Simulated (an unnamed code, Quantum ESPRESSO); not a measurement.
# Quantum ESPRESSO and the unnamed code on the carriers of K3SeF (invented, antiperovskite type), part 2 of 5

Wanted: the same band-edge quantities of K3SeF (invented, antiperovskite type) from two programs at one cell.

Quantum ESPRESSO 7.5 and the unnamed code; DFT PBE, scalar-relativistic, plane waves, GBRV ultrasoft pseudopotentials (the session's first sound run).

So far. Step 2 (Ground state, Quantum ESPRESSO): At this level the gap is 1.90 eV on the k-mesh of the self-consistent run, which can miss the band edges.

### 3. Bands over the whole zone, Quantum ESPRESSO

Transport needs the bands over the whole zone. They are solved at fixed density on 8×8×8 points, with empty bands.

File nscf.in:

```
&CONTROL
  verbosity = 'high'
  calculation = 'nscf'
  prefix      = 'x'
  outdir      = './tmp'
  pseudo_dir  = './pseudo'
/
&SYSTEM
  nbnd = 31
  ibrav       = 0
  nat         = 5
  ntyp        = 3
  ecutwfc     = 45.0
  ecutrho     = 270.0
  occupations = 'fixed'
/
&ELECTRONS
  diago_full_acc = .true.
  diago_thr_init = 1.0d-9
  conv_thr         = 1.0d-12
  mixing_beta      = 0.7
  electron_maxstep = 100
/
ATOMIC_SPECIES
 F      18.9984  F.upf
 Se     78.9710  Se.upf
 K      39.0983  K.upf
CELL_PARAMETERS angstrom
     6.172543068    0.000000000    0.000000000
     0.000000000    6.172543068    0.000000000
     0.000000000    0.000000000    6.172543068
ATOMIC_POSITIONS crystal
 F      0.000000000   0.000000000   0.000000000
 Se     0.500000000   0.500000000   0.500000000
 K      0.500000000   0.500000000   0.000000000
 K      0.500000000   0.000000000   0.500000000
 K      0.000000000   0.500000000   0.500000000
K_POINTS automatic
 8 8 8 0 0 0
```

Launch:

```bash
> OMP_NUM_THREADS=1 mpirun -n 4 pw.x -nk 4 -in nscf.in > nscf.out
```

The program printed:

```text
[banner, memory and clock lines left out]
Program PWSCF v.7.5

     Atomic positions and unit cell read from directory:
     ./tmp/x.save/

     Message from routine setup:
     using ibrav=0 with symmetry is DISCOURAGED, use correct ibrav instead

     G-vector sticks info

     bravais-lattice index     =            0
     lattice parameter (alat)  =      11.6644  a.u.
     unit-cell volume          =    1587.0441 (a.u.)^3
     number of atoms/cell      =            5
     number of atomic types    =            3
     number of electrons       =        40.00
     number of Kohn-Sham states=           31
     kinetic-energy cutoff     =      45.0000  Ry
     charge density cutoff     =     270.0000  Ry
     Exchange-correlation=  SLA  PW   PBX  PBC
                           (   1   4   3   4   0   0   0)

     celldm(1)=  11.664416  celldm(2)=   0.000000  celldm(3)=   0.000000
     celldm(4)=   0.000000  celldm(5)=   0.000000  celldm(6)=   0.000000

     crystal axes: (cart. coord. in units of alat)
               a(1) = (   1.000000   0.000000   0.000000 )
               a(2) = (   0.000000   1.000000   0.000000 )
               a(3) = (   0.000000   0.000000   1.000000 )

     reciprocal axes: (cart. coord. in units 2 pi/alat)
               b(1) = (  1.000000  0.000000  0.000000 )
               b(2) = (  0.000000  1.000000  0.000000 )
               b(3) = (  0.000000  0.000000  1.000000 )

     PseudoPot. # 1 for F  read from file:
     ./pseudo/F.upf
     Pseudo is Ultrasoft, Zval =  7.0
     Using radial grid of  799 points,  4 beta functions with:
                l(1) =   0
                l(2) =   0
                l(3) =   1
                l(4) =   1
     Q(r) pseudized with  8 coefficients,  rinner =    0.950   0.950   0.950

     PseudoPot. # 2 for Se read from file:
     ./pseudo/Se.upf
     Pseudo is Ultrasoft + core correction, Zval =  6.0
     Using radial grid of  877 points,  6 beta functions with:
                l(1) =   0
                l(2) =   0
                l(3) =   1
                l(4) =   1
                l(5) =   2
                l(6) =   2
     Q(r) pseudized with  8 coefficients,  rinner =    1.300   1.300   1.300
                                                       1.300   1.300

     PseudoPot. # 3 for K  read from file:
     ./pseudo/K.upf
     Pseudo is Ultrasoft + core correction, Zval =  9.0
     Using radial grid of  841 points,  6 beta functions with:
                l(1) =   0
                l(2) =   0
                l(3) =   1
                l(4) =   1
                l(5) =   2
                l(6) =   2
     Q(r) pseudized with  6 coefficients,  rinner =    1.500   1.500   1.500
                                                       1.500   1.500

     atomic species   valence    mass     pseudopotential
     F                 7.00    18.99840     F ( 1.00)
     Se                6.00    78.97100     Se( 1.00)
     K                 9.00    39.09830     K ( 1.00)

     48 Sym. Ops., with inversion, found

   Cartesian axes

     site n.     atom                  positions (alat units)
         1        F      tau(   1) = (   0.0000000   0.0000000   0.0000000  )
         2        Se     tau(   2) = (   0.5000000   0.5000000   0.5000000  )
         3        K      tau(   3) = (   0.5000000   0.5000000   0.0000000  )
         4        K      tau(   4) = (   0.5000000   0.0000000   0.5000000  )
         5        K      tau(   5) = (   0.0000000   0.5000000   0.5000000  )

   Crystallographic axes

     site n.     atom                  positions (cryst. coord.)
         1        F      tau(   1) = (  0.0000000  0.0000000  0.0000000  )
         2        Se     tau(   2) = (  0.5000000  0.5000000  0.5000000  )
         3        K      tau(   3) = (  0.5000000  0.5000000  0.0000000  )
         4        K      tau(   4) = (  0.5000000  0.0000000  0.5000000  )
         5        K      tau(   5) = (  0.0000000  0.5000000  0.5000000  )

     number of k points=    35
                       cart. coord. in units 2pi/alat
        k(    1) = (   0.0000000   0.0000000   0.0000000), wk =   0.0039062
        k(    2) = (   0.0000000   0.0000000   0.1250000), wk =   0.0234375
        k(    3) = (   0.0000000   0.0000000   0.2500000), wk =   0.0234375
        k(    4) = (   0.0000000   0.0000000   0.3750000), wk =   0.0234375
        k(    5) = (   0.0000000   0.0000000  -0.5000000), wk =   0.0117188
        k(    6) = (   0.0000000   0.1250000   0.1250000), wk =   0.0468750
        [...]

                       cryst. coord.
        k(    1) = (   0.0000000   0.0000000   0.0000000), wk =   0.0039062
        k(    2) = (   0.0000000   0.0000000   0.1250000), wk =   0.0234375
        k(    3) = (   0.0000000   0.0000000   0.2500000), wk =   0.0234375
        k(    4) = (   0.0000000   0.0000000   0.3750000), wk =   0.0234375
        k(    5) = (   0.0000000   0.0000000  -0.5000000), wk =   0.0117188
        k(    6) = (   0.0000000   0.1250000   0.1250000), wk =   0.0468750
        [...]

     Dense  grid:   119009 G-vectors     FFT dimensions: (  64,  64,  64)

     Smooth grid:    64589 G-vectors     FFT dimensions: (  50,  50,  50)

     The potential is recalculated from file :
     ./tmp/x.save/charge-density

     Starting wfcs are   32 randomized atomic wfcs

     Band Structure Calculation
     Davidson diagonalization with overlap

     Computing kpt #:     1  of     9 on this pool
     c_bands:  2 eigenvalues not converged

     Computing kpt #:     2  of     9 on this pool
     c_bands:  2 eigenvalues not converged

     Computing kpt #:     3  of     9 on this pool

     Computing kpt #:     4  of     9 on this pool

     Computing kpt #:     5  of     9 on this pool

     Computing kpt #:     6  of     9 on this pool
     c_bands:  1 eigenvalues not converged

     Computing kpt #:     7  of     9 on this pool

     Computing kpt #:     8  of     9 on this pool

     Computing kpt #:     9  of     9 on this pool

     ethr =  1.00E-09,  avg # of iterations = 89.2

     End of band structure calculation

          k = 0.0000 0.0000 0.0000 (  8217 PWs)   bands (ev):

   -29.5131 -29.5011 -29.5011 -18.4084 -13.0837 -13.0837 -13.0837 -13.0503
   -13.0503 -13.0503 -12.9047 -12.9047 -12.9047  -9.9263  -0.1125  -0.1125
    -0.1125   0.3151   0.3151   0.3151   2.2173   4.7728   4.7728   5.2731
     5.2731   5.2731   6.9985   6.9985   6.9985   7.8674   7.8678

          k = 0.0000 0.0000 0.1250 (  8137 PWs)   bands (ev):

   -29.5127 -29.5015 -29.5011 -18.4084 -13.0822 -13.0819 -13.0819 -13.0509
   -13.0509 -13.0505 -12.9163 -12.9057 -12.9057  -9.9014  -0.1228  -0.1105
    -0.1105   0.1960   0.3043   0.3043   2.3344   4.7386   4.8493   5.2913
     5.2913   5.2988   6.7306   7.0396   7.0396   7.7788   7.8408

          k = 0.0000 0.0000 0.2500 (  8121 PWs)   bands (ev):

   -29.5115 -29.5026 -29.5011 -18.4084 -13.0782 -13.0772 -13.0772 -13.0527
   -13.0527 -13.0509 -12.9452 -12.9084 -12.9084  -9.8414  -0.1596  -0.1053
    -0.1053  -0.0464   0.2781   0.2781   2.6332   4.5315   5.0716   5.3325
     5.3325   5.3658   6.4872   7.1573   7.1573   7.5296   7.5710

          k = 0.0000 0.0000 0.3750 (  8065 PWs)   bands (ev):

   -29.5100 -29.5041 -29.5011 -18.4084 -13.0717 -13.0712 -13.0712 -13.0557
   -13.0557 -13.0512 -12.9756 -12.9112 -12.9112  -9.7815  -0.3117  -0.1420
    -0.0994  -0.0994   0.2516   0.2516   3.0431   4.1042   5.3697   5.3697
     5.4042   5.4419   6.4752   6.9026   7.3163   7.3163   7.3690

     [... levels at further points cut ...]
          k =-0.5000-0.5000-0.5000 (  8144 PWs)   bands (ev):

   -29.5050 -29.5050 -29.5050 -18.4083 -13.2201 -13.0977 -13.0977 -13.0977
   -13.0200 -13.0200 -13.0200 -12.8572 -12.8572  -9.4503  -0.4578  -0.4578
    -0.4578  -0.1221  -0.1221  -0.1221   4.9020   4.9020   4.9020   5.0018
     5.4807   5.4807   5.4807   6.9951   6.9951   6.9951   7.1530

     highest occupied, lowest unoccupied level (ev):     0.3151    2.2173

     XML data file, pseudopotentials, collected wavefunctions
```

This step gave:

```yaml
gap_on_the_band_mesh: 1.902 eV
```

(Part 2 of 5 ends here.)

[Launcher and loader lines and one remark on files are left out of these logs.]

[Logs are printed without paths, hosts, clocks, repeated set-up lines and the standing remarks that a program may print on its own settings, such as how far it seeks lower states.]

[Hosts, paths, dates, database ids (printed as entryN), source tags and the programs' standing remarks are cut or masked in the printed files.]
